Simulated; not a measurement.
# The stack of 2H-WS2 under 1T-CrSe2, shifted by a third of the diagonal under a gate, part 2 of 2

Wanted: Fermi level and gate voltage of the stack of 2H-WS2 under 1T-CrSe2, shifted by a third of the diagonal as it is charged.

Plane-wave DFT, LDA, built-in PAW (the session's first sound run).

So far. Step 7 (Gated layer, added electrons -3×10¹³ per cm²): Against the uncharged case this takes -1.85 V.

## Step 8: Gated layer, added electrons 10×10¹³ per cm²

Contents of input.yaml:

```yaml
crystal:
  lattice:
    - [3.124433937, 0.0, 0.0]
    - [-1.5622169685, 2.7058391619, 0.0]
    - [0.0, 0.0, 49.0836219638]
  atoms:
    - { symbol: S, position: [0.3333333333, 0.6666666667, 0.4054305531] }
    - { symbol: W, position: [0.0, 0.0, 0.4372262659] }
    - { symbol: S, position: [0.3333333333, 0.6666666667, 0.4690937199] }
    - { symbol: Se, position: [0.0, 0.0, 0.5306531627] }
    - { symbol: Cr, position: [0.3333333333, 0.6666666667, 0.5626354233] }
    - { symbol: Se, position: [0.6666666667, 0.3333333333, 0.5945694469] }
  periodic: [true, true, false]
  symmetry: { detect: true }
total_charge: -0.084542
kpoints:
  mp_grid: { grid: [54, 54, 1] }
  band_path:
    path: [[0, 0, 0], [0.5, 0, 0], [0.33333333, 0.33333333, 0], [0, 0, 0]]
    npoints: 16
hamiltonian:
  xc: lda
scf:
  occupations: { method: fermi_dirac, width: 0.02585 }
  convergence: { dr2_threshold: 1.0e-10 }
output:
  forces: true
  eigenvalues: true
  dos: { projected: true, e_range: [-3, 3], de: 0.01 }
  write_potential: true
  write_density: true
  volumetric_format: npy
  elf: true
external_charges:
  - { charge: 0, barrier: 10, axis: 3, height: 32.184, sigma: 0.25 }
  - { charge: 0.084542, axis: 3, height: 33.684, sigma: 0.42 }
```

On the command line:

```console
> dft run input.yaml --threads 4 --pin off --max-ram 12288MiB --backend cpu --events-out ev --progress --plain --runs-dir out
```

The job ended after 4.8 min (4 threads of Arm Neoverse V1, shared host; peak memory 3.1 GiB).

Running mean over a fixed 2.6 Å (it still follows the layers) of the planar mean; beyond a gate it holds the 10 eV model barrier. Table of electron's electrostatic potential energy less the Fermi level by z:

```
z (Å)  electron's electrostatic potential energy less the Fermi level (eV)
    4                                                                 4.92
    5                                                                 4.92
    6                                                                 4.92
    7                                                                 4.92
    8                                                                 4.92
    9                                                                 4.92
   10                                                                 4.92
   11                                                                 4.92
   12                                                                 4.92
   13                                                                 4.92
   14                                                                 4.92
   15                                                                 4.92
   16                                                                 4.92
   17                                                                 4.88
   18                                                                 3.94
   19                                                                -1.05
   20                                                                -7.25
   21                                                                -12.3
   22                                                                -12.3
   23                                                                -6.63
   24                                                                -1.49
   25                                                               -0.694
   26                                                                -4.49
   27                                                                -8.07
   28                                                                -8.15
   29                                                                -5.85
   30                                                                -1.51
   31                                                                 2.37
   32                                                                 5.99
   33                                                                 8.32
   34                                                                 9.15
   35                                                                 8.79
   36                                                                 8.76
   37                                                                 8.76
   38                                                                 8.76
   39                                                                 8.76
   40                                                                 8.76
   41                                                                 8.76
   42                                                                 8.76
   43                                                                 8.76
   44                                                                 8.76
   45                                                                 8.76
```

Against the uncharged case this takes +5.95 V.

## Step 9: Gated layer, added electrons -10×10¹³ per cm²

input.yaml: that of step 8 with these lines changed.

```diff
@@ -14,3 +14,3 @@
   symmetry: { detect: true }
-total_charge: -0.084542
+total_charge: 0.084542
 kpoints:
@@ -35,2 +35,2 @@
   - { charge: 0, barrier: 10, axis: 3, height: 32.184, sigma: 0.25 }
-  - { charge: 0.084542, axis: 3, height: 33.684, sigma: 0.42 }
+  - { charge: -0.084542, axis: 3, height: 33.684, sigma: 0.42 }
```

It took 5.9 min on 4 threads; peak memory 3.1 GiB; 24 min of CPU time.

Against the uncharged case this takes -6.28 V.

## Step 10: The series together

This step: plane-wave DFT, LDA, built-in PAW; charging by gates.

The potential behind each gate is read from every run and counted from the uncharged case.

Voltage on the gate against the layer's Fermi level, from the uncharged case. Gate voltage against added electrons:

```
added electrons (10¹³ per cm²)  gate voltage (V)
                        -10.00             -6.28
                         -3.00             -1.85
                         -1.00            -0.614
                          0.00                 0
                          1.00             0.611
                          3.00              1.82
                         10.00              5.95
```

Charge step over voltage step between neighbouring densities. Table of total capacitance by added electrons:

```
added electrons (10¹³ per cm²)  total capacitance (µF/cm²)
                         -6.50                        2.53
                         -2.00                        2.59
                         -0.50                        2.61
                          0.50                        2.62
                          2.00                        2.65
                          6.50                        2.72
```

Work function of the face away from the gate. The work function of the far face by added electrons:

```
added electrons (1e13 /cm²)  work function of the far face (eV)
                     -10.00                                4.93
                      -3.00                                4.90
                      -1.00                                4.90
                       0.00                                4.90
                       1.00                                4.90
                       3.00                                4.90
                      10.00                                4.92
```

By hand: 10¹³ electrons per cm² are 0.001 e/Å², which by Gauss's law end a field of 0.181 V/Å. At 10×10¹³ holes per cm² the field towards a gate is 1.810 V/Å, which over the 4.5 Å from the outer atoms would drop 8.14 V; the run needs 6.28 V.

## Step 11: The same run with other settings

This step: plane-wave DFT, LDA, built-in PAW, but for the change named below.

A run with a changed input: it repeats the earlier run at 1 × 10¹³ added electrons per cm² with scf.lower_state_search to off and hamiltonian.xc from lda to revpbe.

input.yaml, the sections that differ from step 9:

```yaml
total_charge: -0.008454
hamiltonian:
  xc: revpbe
scf:
  occupations: { method: fermi_dirac, width: 0.02585 }
  convergence: { dr2_threshold: 1.0e-10 }
  lower_state_search: "off"
output:
  forces: true
  eigenvalues: true
  write_potential: true
  write_density: true
  volumetric_format: npy
external_charges:
  - { charge: 0, barrier: 10, axis: 3, height: 32.184, sigma: 0.25 }
  - { charge: 0.008454, axis: 3, height: 33.684, sigma: 0.42 }
# crystal, kpoints: as in step 9
```

It took 5.2 min on 4 threads; peak memory 3.2 GiB.

This step gave:

| Quantity | Value |
| --- | --- |
| energy at zero smearing | -26533.8455 eV |
| potential beyond the upper barrier and gate, less the barrier, from the Fermi level | 3.691 eV |

The electronic bands at the labelled points (eV, zero at the Fermi level):

```
  point  band 33  band 34  band 35  band 36  band 37  band 38  band 39  band 40
      Γ    -1.27    -0.82    -0.82    -0.62     1.27     1.27     1.94     1.94
halfway    -2.20    -2.02    -1.35    -1.22     0.34     0.90     1.27     1.59
      M    -2.31    -2.10    -1.67    -1.05     0.20     0.66     2.01     2.42
halfway    -3.25    -3.01    -1.55    -0.50     0.30     0.54     1.55     1.68
      K    -3.40    -3.34    -1.11     0.10     0.12     0.26     0.93     1.79
halfway    -2.45    -2.01    -1.95    -0.70     0.17     0.55     1.07     1.58
      Γ    -1.27    -0.82    -0.82    -0.62     1.27     1.27     1.94     1.94
```

Force by atom:

```
atom  x (eV/Å)  y (eV/Å)  z (eV/Å)   size
  S1     0.000     0.000    -0.823  0.823
  W2     0.000     0.000    -0.011  0.011
  S3     0.000     0.000     0.535  0.535
 Se4     0.000     0.000    -0.580  0.580
 Cr5     0.000     0.000     0.004  0.004
 Se6     0.000     0.000     0.845  0.845
```

```
                                                                                quantity  this run  earlier run  difference
potential beyond the upper barrier and gate, less the barrier, from the Fermi level (eV)     3.691        4.092       -0.40
```

It moves by -0.401 eV.

Of the bands kept, 2 cross the Fermi level on this path.

## Step 12: Varying the input

This step: plane-wave DFT, LDA, built-in PAW.

Another changed input: it repeats the earlier run at 1 × 10¹³ added electrons per cm² with scf.mixing.algorithm to anderson, scf.mixing.beta to 0.2 and kpoints.mp_grid.shift to [0.5, 0.5, 0.0].

input.yaml: that of step 11 with these lines changed.

```diff
@@ -16,3 +16,3 @@
 kpoints:
-  mp_grid: { grid: [54, 54, 1] }
+  mp_grid: { grid: [54, 54, 1], shift: [0.5, 0.5, 0.0] }
   band_path:
@@ -21,3 +21,3 @@
 hamiltonian:
-  xc: revpbe
+  xc: lda
 scf:
@@ -25,3 +25,3 @@
   convergence: { dr2_threshold: 1.0e-10 }
-  lower_state_search: "off"
+  mixing: { algorithm: anderson, beta: 0.2 }
 output:
```

It took 16 min on 4 threads; peak memory 7.4 GiB; 63 min of CPU time.

Numbers from this step:

- energy at zero smearing: -25962.3450 eV
- potential beyond the upper barrier and gate, less the barrier, from the Fermi level: 4.092 eV

Electronic bands along the path, in eV, zero at the Fermi level:

```
  point  band 33  band 34  band 35  band 36  band 37  band 38  band 39  band 40
      Γ    -1.26    -0.81    -0.81    -0.58     1.29     1.29     1.99     1.99
halfway    -2.14    -1.96    -1.32    -1.21     0.32     0.92     1.26     1.63
      M    -2.19    -2.01    -1.65    -1.01     0.20     0.65     2.02     2.41
halfway    -3.19    -2.93    -1.50    -0.49     0.31     0.53     1.53     1.69
      K    -3.34    -3.28    -1.07     0.11     0.12     0.25     0.95     1.76
halfway    -2.33    -1.95    -1.89    -0.70     0.16     0.54     1.07     1.57
      Γ    -1.26    -0.81    -0.81    -0.58     1.29     1.29     1.99     1.99
```

```
                                                                                quantity  this run  earlier run  difference
potential beyond the upper barrier and gate, less the barrier, from the Fermi level (eV)     4.092        4.092           0
```

Nothing in the table moves by 0.01 in its unit. The run took 25 SCF cycles against 16.

Of the bands kept, 2 cross the Fermi level on this path.

## Step 13: Outcome

* gap with uncharged gates: none
* gate voltage at 10×10¹³ holes per cm²: -6.28 V
* gate voltage at 10×10¹³ electrons per cm²: +5.95 V
* total capacitance near 6.5×10¹³ holes per cm²: 2.53 µF/cm²

What this shows: Putting 10×10¹³ holes per cm² on the layer takes -6.28 V on the gate; how far the Fermi level moves against the bands is taken for single layers without spin and with an even electron count alone. Plates 4.5 Å apart would give 1.97 µF/cm² in vacuum; the computed total runs from 2.5 to 2.72 µF/cm². A value over that of the plates means that the screening charge has its centre outside the outer atoms; a low density of states works the other way. Few carriers sample few k-points, so the slopes at the lowest densities depend on the mesh and on the temperature. The gates are charged sheets behind model barriers, not atoms. The first relaxation ran with spin and lost its moment, and the later runs have none; other magnetic states were not tried. Spin-orbit coupling is left out, which matters for the bands of elements this heavy.

[Logs are printed without paths, hosts, clocks, repeated set-up lines and the standing remarks that a program may print on its own settings, such as how far it seeks lower states.]

[Hosts, paths, dates, database ids (printed as entryN), source tags and the programs' standing remarks are cut or masked in the printed files.]

[Maps of the electrostatic potential energy from the program leave out the sawtooth potential of an applied field or a dipole correction, so their vacuum need not be flat; planar profiles and work functions include it.]
